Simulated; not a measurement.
## Fe(110) / 6.5 Å vacuum / Fe(110) under bias

How does Fe(110) / 6.5 Å vacuum / Fe(110) conduct as the bias rises, and where does the voltage fall?

Calculated with an electronic-structure code; plane-wave DFT, PBE, PAW files, collinear spin; density and current solved under bias between two reservoirs (Landauer), atoms on ideal sites; PAW set soft_1.

## Step 1: The starting structure

The cell holds 24 atoms: 24 Fe. Its edges and angles: a = 2.482 Å, b = 2.482 Å, c = 65.092 Å, α = 90.0°, β = 90.0°, γ = 109.5°. It derives from Fe. Regions: left lead, 12 atoms (12 Fe); right lead, 12 atoms (12 Fe). Vacuum lies along c.

## Step 2: Parallel moments

The density is solved on a 8×8 mesh with one point along the slab's normal, since vacuum closes the cell; the transmission takes a finer 22×22 mesh, because tunnelling weighs small parts of the zone. The current is taken at 300 K, and the energy step of 0.036 eV resolves that Fermi function; the density is filled with the wider smearing of 0.1 eV, which the coarser mesh needs. The outer part of each lead acts as a reservoir.

Contents of input.yaml:

```yaml
crystal:
  lattice:
    - [1.43325, -2.0269215883, 0.0]
    - [1.43325, 2.0269215883, 0.0]
    - [0.0, 0.0, 65.092274942]
  atoms:
    - { symbol: Fe, position: [0.0, 0.0, 0.1075396429], spin: 3.0 }
    - { symbol: Fe, position: [0.5, 0.5, 0.1386788462], spin: 3.0 }
    - { symbol: Fe, position: [0.0, 0.0, 0.1698180496], spin: 3.0 }
    - { symbol: Fe, position: [0.5, 0.5, 0.200957253], spin: 3.0 }
    - { symbol: Fe, position: [0.0, 0.0, 0.2320964564], spin: 3.0 }
    - { symbol: Fe, position: [0.5, 0.5, 0.2632356598], spin: 3.0 }
    - { symbol: Fe, position: [0.0, 0.0, 0.2943748632], spin: 3.0 }
    - { symbol: Fe, position: [0.5, 0.5, 0.3255140666], spin: 3.0 }
    - { symbol: Fe, position: [0.0, 0.0, 0.3566532699], spin: 3.0 }
    - { symbol: Fe, position: [0.5, 0.5, 0.3877924733], spin: 3.0 }
    - { symbol: Fe, position: [0.0, 0.0, 0.4189316767], spin: 3.0 }
    - { symbol: Fe, position: [0.5, 0.5, 0.4500708801], spin: 3.0 }
    - { symbol: Fe, position: [0.5, 0.5, 0.5499291199], spin: 3.0 }
    - { symbol: Fe, position: [0.0, 0.0, 0.5810683233], spin: 3.0 }
    - { symbol: Fe, position: [0.5, 0.5, 0.6122075267], spin: 3.0 }
    - { symbol: Fe, position: [0.0, 0.0, 0.6433467301], spin: 3.0 }
    - { symbol: Fe, position: [0.5, 0.5, 0.6744859334], spin: 3.0 }
    - { symbol: Fe, position: [0.0, 0.0, 0.7056251368], spin: 3.0 }
    - { symbol: Fe, position: [0.5, 0.5, 0.7367643402], spin: 3.0 }
    - { symbol: Fe, position: [0.0, 0.0, 0.7679035436], spin: 3.0 }
    - { symbol: Fe, position: [0.5, 0.5, 0.799042747], spin: 3.0 }
    - { symbol: Fe, position: [0.0, 0.0, 0.8301819504], spin: 3.0 }
    - { symbol: Fe, position: [0.5, 0.5, 0.8613211538], spin: 3.0 }
    - { symbol: Fe, position: [0.0, 0.0, 0.8924603571], spin: 3.0 }
magnetization:
  spin_polarized: true
kpoints:
  mp_grid: { grid: [8, 8, 1] }
hamiltonian:
  xc: pbe
  pseudopotentials: { kind: paw, paw: { folder: soft_1 } }
scf:
  occupations: { method: fermi_dirac, width: 0.1 }
  max_iter: 80
output:
  current_voltage:
    leads: [[5, 7], [17, 19]]
    bias: [0.2, 0.5, 1.0]
    kmesh: [22, 22]
    de: 0.036
    electrode_ends: [11, 12]
  write_potential: true
  write_density: true
  volumetric_format: npy
```

Launch:

```bash
$ dft run input.yaml --threads 8 --pin off --max-ram 15360MiB --backend cpu --events-out ev --progress --plain --runs-dir out
```

Numbers of over 12 decimals in the logs are rounded to 6 here.

Log:

```text
Engine: dft, aarch64-unknown-linux-gnu
Pseudopotentials: kind: paw
Pseudopotential: Fe, paw, valence charge 16, recommended cutoff 420 eV (normal), soft_1/Fe.paw
Functional definition: PBE
  parameter kappa = 0.804
  parameter beta = 0.066725
  exchange = pbe_x(kappa = kappa, mu = beta*pi^2/3)
  correlation = pbe_c(beta = beta)
Crystal: 24 atoms, lattice volume = 378.197 Å³
Basis set: ecut = 420 eV, 7351 PW (Γ)
Bands: 274, of which v1, the nominal top of the filled ones, is band 192 counted from 1 (191 counted from 0)
Symmetry: 8 space group operations
Space group: Cmmm (ITA 65), of the structure as read, at distance tolerance 7.2e-5 Å
Magnetic group: BNS 65.481 (UNI 579), of the structure as read, at distance tolerance 7.2e-5 Å
k-points: 21 of 64
Non-local potential: Fe, projectors of the file, l = 0: 3, l = 1: 2, l = 2: 3, l = 3: 1
PAW form: soft (Blöchl's): semilocal exchange-correlation on the pseudo side does not see the compensation charge
PAW one-centre angular grid: Fe, 590 points (default); XC on 64 Gauss nodes
Initial density: superposition of atomic densities (neutral atoms: chi_scale 0, normalization atom)
Starting moments: Σ|m| = 72 μB on 24 of 24 sites
Initial wavefunctions: pseudopotential atomic-orbital guess
Functional: x = pbe(κ = 0.804, μ = 0.219515), c = pbe(β = 0.066725)
SCF iter   1: F=—  HF=-107526.600136 eV  |F-HF|=—  |Δ(HF+E_count)|=         —  Δρ=7.67e-2 (↑7.67e-2 ↓4.47e-2)  dr2=8.12e1  dr2_m=6.91e0  M=56.928 μB ∫|m|=57.796 μB  β_m=0.30  ethr=3.10e-3  ⟨swp⟩=6.5  Hψ=45049  notcnv=0  defer=843
Mixer restart at iter 1: flushing history
preconditioner: auto → LDOS  [metal: Δε(μ)=0.004 eV  Ē_g=7.819 eV  σ=0.100 eV  W_gap=0.01  n_scr=100 (ndim 8)  ℏωp=26.5 eV  f_vac=0.224  D(μ)=29.10/eV (n_scr^D=374)]
spin=Collinear: LDOS preconditioning applied to the charge; magnetization (m = ρ↑ − ρ↓) channel mixes plain (no charge-response kernel on spin).
SCF iter   2: F=—  HF=-107514.846353 eV  |F-HF|=—  |Δ(HF+E_count)|=    1.18e1  Δρ=2.22e-2 (↑1.45e-2 ↓2.22e-2)  dr2=1.15e1  dr2_m=8.76e-1  M=59.869 μB ∫|m|=61.315 μB  β_m=0.31  ethr=3.10e-3  ⟨swp⟩=3.0  Hψ=20934  notcnv=0  defer=1504
SCF iter   3: F=—  HF=-107521.137001 eV  |F-HF|=—  |Δ(HF+E_count)|=    6.29e0  Δρ=1.57e-2 (↑1.16e-2 ↓1.57e-2)  dr2=7.08e-1  dr2_m=5.82e-1  M=58.192 μB ∫|m|=59.940 μB  β_m=0.40  ethr=3.00e-3  ⟨swp⟩=2.5  Hψ=14348  notcnv=0  defer=1510
SCF iter   4: F=—  HF=-107525.956559 eV  |F-HF|=—  |Δ(HF+E_count)|=    4.82e0  Δρ=9.35e-3 (↑7.36e-3 ↓9.35e-3)  dr2=6.19e-1  dr2_m=2.12e-1  M=57.054 μB ∫|m|=59.346 μB  β_m=0.70  ethr=1.84e-4  ⟨swp⟩=3.4  Hψ=23961  notcnv=0  defer=1524
SCF iter   5: F=—  HF=-107527.986988 eV  |F-HF|=—  |Δ(HF+E_count)|=    2.03e0  Δρ=4.85e-3 (↑4.85e-3 ↓4.26e-3)  dr2=2.01e-1  dr2_m=1.41e-2  M=56.840 μB ∫|m|=59.585 μB  β_m=0.64  ethr=1.61e-4  ⟨swp⟩=2.0  Hψ=16808  notcnv=0  defer=1534
SCF iter   6: F=—  HF=-107528.186150 eV  |F-HF|=—  |Δ(HF+E_count)|=   1.99e-1  Δρ=1.59e-3 (↑1.51e-3 ↓1.59e-3)  dr2=1.30e-1  dr2_m=5.45e-4  M=56.495 μB ∫|m|=59.378 μB  β_m=0.65  ethr=5.22e-5  ⟨swp⟩=2.0  Hψ=18390  notcnv=0  defer=1543
SCF iter   7: F=—  HF=-107528.180460 eV  |F-HF|=—  |Δ(HF+E_count)|=   5.69e-3  Δρ=1.35e-3 (↑1.35e-3 ↓4.33e-4)  dr2=3.27e-2  dr2_m=1.51e-3  M=56.185 μB ∫|m|=59.119 μB  β_m=0.66  ethr=3.39e-5  ⟨swp⟩=2.1  Hψ=16470  notcnv=0  defer=1544
SCF iter   8: F=—  HF=-107528.185573 eV  |F-HF|=—  |Δ(HF+E_count)|=   5.11e-3  Δρ=7.71e-4 (↑7.71e-4 ↓2.88e-4)  dr2=2.88e-3  dr2_m=5.22e-4  M=56.191 μB ∫|m|=59.099 μB  β_m=0.53  ethr=8.51e-6  ⟨swp⟩=2.1  Hψ=14653  notcnv=0  defer=1544
SCF iter   9: F=—  HF=-107528.185575 eV  |F-HF|=—  |Δ(HF+E_count)|=   1.61e-6  Δρ=1.84e-4 (↑9.11e-5 ↓1.84e-4)  dr2=1.74e-4  dr2_m=4.42e-5  M=56.220 μB ∫|m|=59.119 μB  β_m=0.53  ethr=7.50e-7  ⟨swp⟩=2.7  Hψ=18263  notcnv=0  defer=1544
SCF iter  10: F=—  HF=-107528.185569 eV  |F-HF|=—  |Δ(HF+E_count)|=   5.56e-6  Δρ=1.25e-4 (↑1.25e-4 ↓7.25e-5)  dr2=9.02e-5  dr2_m=2.93e-5  M=56.204 μB ∫|m|=59.102 μB  β_m=0.68  ethr=4.52e-8  ⟨swp⟩=2.5  Hψ=16158  notcnv=0  defer=1543
SCF iter  11: F=—  HF=-107528.185644 eV  |F-HF|=—  |Δ(HF+E_count)|=   7.49e-5  Δρ=7.92e-5 (↑7.92e-5 ↓1.74e-5)  dr2=2.29e-5  dr2_m=4.87e-6  M=56.199 μB ∫|m|=59.093 μB  β_m=0.62  ethr=2.35e-8  ⟨swp⟩=2.1  Hψ=14833  notcnv=0  defer=1543
SCF iter  12: F=—  HF=-107528.185654 eV  |F-HF|=—  |Δ(HF+E_count)|=   1.00e-5  Δρ=2.50e-5 (↑2.50e-5 ↓1.07e-5)  dr2=7.05e-6  dr2_m=5.57e-7  M=56.202 μB ∫|m|=59.094 μB  β_m=0.57  ethr=5.97e-9  ⟨swp⟩=2.5  Hψ=19870  notcnv=0  defer=1543
SCF iter  13: F=—  HF=-107528.185653 eV  |F-HF|=—  |Δ(HF+E_count)|=   9.57e-7  Δρ=1.08e-5 (↑1.08e-5 ↓8.10e-6)  dr2=1.10e-6  dr2_m=1.76e-7  M=56.203 μB ∫|m|=59.094 μB  β_m=0.64  ethr=1.84e-9  ⟨swp⟩=2.1  Hψ=15521  notcnv=0  defer=1543
SCF iter  14: F=—  HF=-107528.185654 eV  |F-HF|=—  |Δ(HF+E_count)|=   6.15e-7  Δρ=1.02e-5 (↑1.02e-5 ↓3.30e-6)  dr2=4.06e-7  dr2_m=9.74e-8  M=56.202 μB ∫|m|=59.094 μB  β_m=0.56  ethr=2.85e-10  ⟨swp⟩=2.6  Hψ=18583  notcnv=0  defer=1543
SCF iter  15: F=—  HF=-107528.185654 eV  |F-HF|=—  |Δ(HF+E_count)|=   7.62e-8  Δρ=3.10e-6 (↑3.10e-6 ↓2.57e-6)  dr2=6.63e-8  dr2_m=1.51e-8  M=56.202 μB ∫|m|=59.094 μB  β_m=0.56  ethr=1.06e-10  ⟨swp⟩=2.7  Hψ=20068  notcnv=0  defer=1543
SCF iter  16: F=-107528.185654 eV  HF=-107528.185654 eV  |F-HF|=1.10e-8  |Δ(HF+E_count)|=   9.21e-9  Δρ=8.91e-7 (↑8.91e-7 ↓6.32e-7)  dr2=1.33e-8  dr2_m=3.74e-10  M=56.202 μB ∫|m|=59.094 μB  ethr=1.73e-11  ⟨swp⟩=11.7  Hψ=63785  notcnv=0
SCF 1 converged in 16 iterations: F = -107528.185654 eV  dr2 = 1.33e-8
  greatest PAW one-centre occupation: 1.001 electrons in one spin orbital (limit 2), on the Fe atom at site 12 (counted from 0), in its partial waves of l = 1
bias +0 V, iteration  1: dr2 1.89e-1 eV, mean Fermi level 12.0703 eV
bias +0 V, iteration  2: dr2 9.54e-2 eV, mean Fermi level 12.0731 eV
bias +0 V, iteration  3: dr2 2.85e-3 eV, mean Fermi level 12.0683 eV
bias +0 V, iteration  4: dr2 1.00e-3 eV, mean Fermi level 12.0727 eV
bias +0 V, iteration  5: dr2 1.71e-4 eV, mean Fermi level 12.0724 eV
bias +0 V, iteration  6: dr2 1.44e-4 eV, mean Fermi level 12.0735 eV
bias +0 V, iteration  7: dr2 2.32e-5 eV, mean Fermi level 12.0726 eV
bias +0 V, iteration  8: dr2 9.07e-6 eV, mean Fermi level 12.0732 eV
bias +0 V, iteration  9: dr2 8.58e-6 eV, mean Fermi level 12.0731 eV
bias +0 V, iteration 10: dr2 4.58e-6 eV, mean Fermi level 12.0731 eV
bias +0 V, iteration 11: dr2 3.19e-6 eV, mean Fermi level 12.0731 eV
bias +0 V, iteration 12: dr2 2.00e-7 eV, mean Fermi level 12.0731 eV
bias +0 V, iteration 13: dr2 8.98e-8 eV, mean Fermi level 12.0731 eV
bias +0.2 V, iteration  1: dr2 2.08e2 eV, mean Fermi level 12.0791 eV
bias +0.2 V, iteration  2: dr2 8.87e1 eV, mean Fermi level 12.0748 eV
bias +0.2 V, iteration  3: dr2 8.75e-2 eV, mean Fermi level 12.0760 eV
bias +0.2 V, iteration  4: dr2 1.36e-1 eV, mean Fermi level 12.0662 eV
bias +0.2 V, iteration  5: dr2 9.75e-2 eV, mean Fermi level 12.0786 eV
bias +0.2 V, iteration  6: dr2 1.26e-1 eV, mean Fermi level 12.0713 eV
bias +0.2 V, iteration  7: dr2 1.96e-2 eV, mean Fermi level 12.0723 eV
bias +0.2 V, iteration  8: dr2 6.63e-4 eV, mean Fermi level 12.0731 eV
bias +0.2 V, iteration  9: dr2 1.77e-3 eV, mean Fermi level 12.0732 eV
bias +0.2 V, iteration 10: dr2 6.88e-3 eV, mean Fermi level 12.0736 eV
bias +0.2 V, iteration 11: dr2 8.51e-5 eV, mean Fermi level 12.0728 eV
bias +0.2 V, iteration 12: dr2 1.40e-4 eV, mean Fermi level 12.0731 eV
bias +0.2 V, iteration 13: dr2 2.58e-5 eV, mean Fermi level 12.0730 eV
bias +0.2 V, iteration 14: dr2 2.02e-6 eV, mean Fermi level 12.0730 eV
bias +0.2 V, iteration 15: dr2 2.20e-6 eV, mean Fermi level 12.0730 eV
bias +0.2 V, iteration 16: dr2 8.69e-6 eV, mean Fermi level 12.0730 eV
bias +0.2 V, iteration 17: dr2 7.73e-7 eV, mean Fermi level 12.0730 eV
bias +0.2 V, iteration 18: dr2 5.75e-7 eV, mean Fermi level 12.0730 eV
bias +0.2 V, iteration 19: dr2 2.56e-7 eV, mean Fermi level 12.0730 eV
bias +0.2 V, iteration 20: dr2 8.60e-9 eV, mean Fermi level 12.0730 eV
bias +0.5 V, iteration  1: dr2 5.64e1 eV, mean Fermi level 12.0747 eV
bias +0.5 V, iteration  2: dr2 2.10e1 eV, mean Fermi level 12.0706 eV
bias +0.5 V, iteration  3: dr2 1.18e0 eV, mean Fermi level 12.0750 eV
bias +0.5 V, iteration  4: dr2 8.51e-3 eV, mean Fermi level 12.0653 eV
bias +0.5 V, iteration  5: dr2 3.64e-3 eV, mean Fermi level 12.0747 eV
bias +0.5 V, iteration  6: dr2 8.62e-4 eV, mean Fermi level 12.0726 eV
bias +0.5 V, iteration  7: dr2 1.57e-3 eV, mean Fermi level 12.0730 eV
bias +0.5 V, iteration  8: dr2 1.17e-4 eV, mean Fermi level 12.0733 eV
bias +0.5 V, iteration  9: dr2 7.07e-5 eV, mean Fermi level 12.0728 eV
bias +0.5 V, iteration 10: dr2 9.99e-5 eV, mean Fermi level 12.0728 eV
bias +0.5 V, iteration 11: dr2 2.10e-5 eV, mean Fermi level 12.0726 eV
bias +0.5 V, iteration 12: dr2 1.38e-6 eV, mean Fermi level 12.0728 eV
bias +0.5 V, iteration 13: dr2 4.29e-7 eV, mean Fermi level 12.0729 eV
bias +0.5 V, iteration 14: dr2 2.66e-6 eV, mean Fermi level 12.0728 eV
bias +0.5 V, iteration 15: dr2 6.39e-7 eV, mean Fermi level 12.0728 eV
bias +0.5 V, iteration 16: dr2 1.02e-7 eV, mean Fermi level 12.0728 eV
bias +0.5 V, iteration 17: dr2 4.26e-8 eV, mean Fermi level 12.0728 eV
bias +1 V, iteration  1: dr2 1.19e-2 eV, mean Fermi level 12.0728 eV
bias +1 V, iteration  2: dr2 1.97e-3 eV, mean Fermi level 12.0729 eV
bias +1 V, iteration  3: dr2 1.59e-3 eV, mean Fermi level 12.0727 eV
bias +1 V, iteration  4: dr2 1.91e-4 eV, mean Fermi level 12.0729 eV
bias +1 V, iteration  5: dr2 6.00e-4 eV, mean Fermi level 12.0727 eV
bias +1 V, iteration  6: dr2 9.45e-5 eV, mean Fermi level 12.0729 eV
bias +1 V, iteration  7: dr2 1.35e-5 eV, mean Fermi level 12.0728 eV
bias +1 V, iteration  8: dr2 5.10e-6 eV, mean Fermi level 12.0728 eV
bias +1 V, iteration  9: dr2 2.75e-6 eV, mean Fermi level 12.0728 eV
bias +1 V, iteration 10: dr2 1.16e-6 eV, mean Fermi level 12.0728 eV
bias +1 V, iteration 11: dr2 6.64e-7 eV, mean Fermi level 12.0728 eV
bias +1 V, iteration 12: dr2 3.89e-8 eV, mean Fermi level 12.0728 eV
transmission: 931 of 9310 steps passed
transmission: 1867 of 9310 steps passed
[...]
transmission: 9576 of 9576 steps passed
WARN: The output density's exchange-correlation potential varies sharply where the density is thin. Do not read a vacuum level from v_tot or v_xc, or from such a field of the output density. On a cell that repeats whose density bears no net charge and no dipole along the vacuum's axis use v_es (v_loc + v_h of the components); under efield.dipole_correction with no amplitude use v_es + v_field, which holds any externa [...]
SCF converged after 16 iterations
Magnetization: 56.2020 μB (220.1010 up, 163.8990 down)
Absolute magnetization: 59.0967 μB (∫|ρ↑−ρ↓|, with the PAW one-centre terms)
Spin contamination: 1.0377 ħ² per cell (⟨S²⟩ above its minimum at these occupations)
Per-site moments (μB) at R_I (Å): [(2.649895, 1.024015), (2.416293, 1.024015), (2.316262, 1.024016), (2.295335, 1.024016), (2.297770, 1.024016), (2.304031, 1.024016), (2.303989, 1.024016), (2.297753, 1.024015), (2.295278, 1.024015), (2.316235, 1.024016), (2.416431, 1.024016), (2.650972, 1.024016), (2.650972, 1.024016), (2.416431, 1.024016), (2.316235, 1.024016), (2.295278, 1.024015), (2.297753, 1.024015), (2.303989, 1.024016), (2.304031, 1.024016), (2.297770, 1.024016), (2.295335, 1.024016), (2.316262, 1.024016), (2.416293, 1.024015), (2.649895, 1.024015)]
Free energy (F): -107528.185654 eV
Harris-Foulkes:  -107528.185654 eV  (|F-HF|=1.10e-8)
Internal energy: -107527.288682 eV  (E = F + TS)
E sigma→0 (E₀):  -107527.737168 eV
Entropy (-TS):   -0.896971 eV (-37.374 meV/atom)
Fermi energy:    12.066644 eV
--- Per-component energies (eV) ---
  E_band       = -7527.133239
  E_kinetic    = 7904.880616
  E_local      = -703482.802199  (includes V_loc(G=0)·N_el)
  E_nonlocal   = 6961.819637
  E_hartree    = 346148.756080
  E_xc         = -2641.953088
  E_vxc        = -3392.681978  (∫ρ·V_xc dr)
  E_paw        = -33173.387219  (= ΣΔE_a)
  E_vpaw       = -7815.882929  (= ΣTr[D̂ρ^β])
  E_aug_tail   = -0.025560  (compensation charges beyond the density's cutoff)
  E_ewald      = 270755.423050
  E_smearing   = -0.896971  (= −TS)
  E_closure    = 0.000000  (closes the sum)
  Σ components = -107528.185654   (vs F -107528.185654, Δ=0.00e0)
--- Band table (eV; the first three rows and the last of 42) ---
  k-point 0 ↑: bands = [... 188 lower, 10.9170, 10.9170, 10.9334, 10.9334, 10.9349, 10.9349, 10.9461, 10.9466, ... 78 higher]
  k-point 1 ↑: bands = [... 188 lower, 10.7953, 10.7957, 10.8465, 10.8469, 10.8563, 10.8574, 10.8676, 10.8681, ... 78 higher]
  k-point 2 ↑: bands = [... 188 lower, 10.8551, 10.8558, 10.8970, 10.8973, 10.9105, 10.9121, 10.9314, 10.9320, ... 78 higher]
  k-point 20 ↓: bands = [... 188 lower, 14.2276, 14.2280, 14.3387, 14.3387, 14.3680, 14.3681, 14.4220, 14.4220, ... 78 higher]
--- Current–voltage curve ---
  leads      : [5, 7] from 7.00 to 29.30 and [17, 19] from 35.80 to 58.09 Å, reservoirs outside 21.19 and 43.90
  electrodes : end at 29.30 and 35.80 Å
  density    : 291 bands, filled at a thermal energy of 1.000e-1 eV; current at 300 K
  bias (V)   current (A)   every other point   every other energy   edges, levels   drop (V)   electrons moved   misfit (meV)   iterations
        +0      0.0000e0            0.0000e0             0.0000e0        0.0000e0     +0.000            0.00e0           42.5   13
      +0.2     1.5805e-7           1.6365e-7            1.5551e-7       3.3825e-8     +0.197           1.50e-3           47.2   20
      +0.5     3.1531e-7           3.6496e-7            3.1573e-7       5.3294e-9     +0.494           4.59e-3           43.8   17
        +1     3.7022e-7           3.6214e-7            3.7242e-7       1.8407e-8     +0.993           9.91e-3           44.1   12
  At 0 V the conductance is 8.8389e-7 S, 1.5213e13 S/m².
```

Wall time 42 min (8 threads of Arm Neoverse V2, shared host); peak memory 8 GiB.

Numbers from this step:

| Property | Result |
| --- | --- |
| free energy | -107528.1857 eV |
| energy at zero smearing | -107527.7372 eV |
| Fermi energy | 12.07 eV |
| magnetization | 56.20 μB |
| absolute magnetization | 59.10 μB |
| conductance at 0 V | 1.52e13 S/m² |
| conductance at 0 V per cell | 0.01141 G₀ |
| current at 0.2 V | 1.58e-7 A |
| voltage drop at 0.2 V | 0.1969 V |
| current at 0.5 V | 3.15e-7 A |
| voltage drop at 0.5 V | 0.4944 V |
| current at 1 V | 3.70e-7 A |
| voltage drop at 1 V | 0.9933 V |
| cell area | 5.810 Å² |
| I/V at the lowest positive bias, per cell | 0.01020 G₀ |

Cell area 5.810 Å². Table of current through one cell by bias:

```csv
bias (V),I (nA),current ampere up (nA),current_ampere down (nA)
0.000,0,0,0
0.200,158,49.0,109
0.500,315,114,202
1.000,370,201,170
```

Curves for up to five of the biases; the window between the two Fermi levels is ±V/2. Table of transmission per spin, zone mean, spin up by energy, zero at the mean Fermi level; read off at these points:

```csv
energy (eV),0 V,0.2 V,0.5 V,1 V
-0.792,-,-,-,0.00310
-0.720,-,-,-,0.00320
-0.648,-,-,-,0.00233
-0.612,-,-,-,0.00230
-0.540,-,-,0.00275,0.00244
-0.468,-,-,0.00329,0.00257
-0.396,-,-,0.00330,0.00284
-0.360,-,0.00396,0.00398,0.00336
-0.288,0.00451,0.00435,0.00448,0.00346
-0.216,0.00492,0.00504,0.00461,0.00399
-0.144,0.00551,0.00569,0.00471,0.00421
-0.108,0.00619,0.00573,0.00503,0.00494
-0.072,0.00760,0.00582,0.00541,0.00487
-0.036,0.00688,0.00593,0.00556,0.00465
0.000,0.00654,0.00639,0.00578,0.00487
0.036,0.00644,0.00675,0.00605,0.00514
0.108,0.00664,0.00671,0.00675,0.00563
0.144,0.00689,0.00683,0.00732,0.00590
0.216,0.00726,0.00737,0.00671,0.00670
0.288,0.00787,0.00801,0.00694,0.00733
0.360,-,0.00711,0.00745,0.00698
0.396,-,-,0.00770,0.00758
0.468,-,-,0.00827,0.00744
0.540,-,-,0.00874,0.00656
0.612,-,-,-,0.00723
0.648,-,-,-,0.00747
0.720,-,-,-,0.00794
0.792,-,-,-,0.00845
```

Curves for up to five of the biases; the window between the two Fermi levels is ±V/2. Transmission per spin, zone mean, spin down against energy, zero at the mean Fermi level; read off at these points:

```csv
energy (eV),0 V,0.2 V,0.5 V,1 V
-0.792,-,-,-,8.6e-5
-0.720,-,-,-,9.0e-5
-0.648,-,-,-,9.2e-5
-0.612,-,-,-,1.0e-4
-0.540,-,-,0.00102,1.7e-4
-0.468,-,-,0.00112,3.9e-4
-0.396,-,-,0.00197,0.00156
-0.360,-,0.00510,0.00288,0.00164
-0.288,0.00994,0.00829,0.00407,0.00488
-0.252,0.0134,0.00632,0.00470,0.00501
-0.216,0.00524,0.00666,0.00605,0.00656
-0.180,0.0131,0.00671,0.00838,0.00594
-0.144,0.00895,0.00613,0.0137,0.00542
-0.108,0.00938,0.00467,0.0236,0.0127
-0.036,0.0115,0.00864,0.0144,0.00801
0.000,0.0143,0.0184,0.0142,0.00989
0.036,0.0223,0.0222,0.00984,0.00676
0.108,0.0358,0.0144,0.00465,0.00562
0.144,0.0399,0.0161,0.00738,0.00648
0.216,0.0374,0.0245,0.00565,0.00267
0.252,0.0400,0.0239,0.00570,0.00230
0.288,0.0292,0.0293,0.00509,0.00189
0.360,-,0.0148,0.0117,0.00109
0.396,-,-,0.0170,0.00180
0.468,-,-,0.00849,0.00259
0.540,-,-,0.00667,0.00378
0.612,-,-,-,0.0116
0.648,-,-,-,0.00804
0.720,-,-,-,0.00768
0.792,-,-,-,0.00423
```

The open channels of the leads at 0 V, zone mean by energy, zero at the Fermi level:

```csv
energy (eV),channels left up,channels_left down,channels right up,channels_right down
-0.288,1.45,0.829,1.45,0.829
-0.252,1.47,0.702,1.47,0.702
-0.216,1.5,0.715,1.5,0.715
-0.180,1.48,0.686,1.48,0.686
-0.144,1.42,0.620,1.42,0.620
-0.108,1.39,0.649,1.39,0.649
-0.072,1.38,0.616,1.38,0.616
-0.036,1.36,0.595,1.36,0.595
0.000,1.30,0.533,1.30,0.533
0.036,1.26,0.492,1.26,0.492
0.072,1.09,0.517,1.09,0.517
0.108,0.981,0.459,0.981,0.459
0.144,0.915,0.504,0.915,0.504
0.180,0.835,0.525,0.835,0.525
0.216,0.775,0.525,0.775,0.525
0.252,0.709,0.521,0.709,0.521
0.288,0.688,0.521,0.688,0.521
```

(Part 1 of 2 ends here.)

[Logs are printed without paths, hosts, clocks, repeated set-up lines and the standing remarks that a program may print on its own settings, such as how far it seeks lower states.]

[Hosts, paths, dates, database ids (printed as entryN), source tags and the programs' standing remarks are cut or masked in the printed files.]
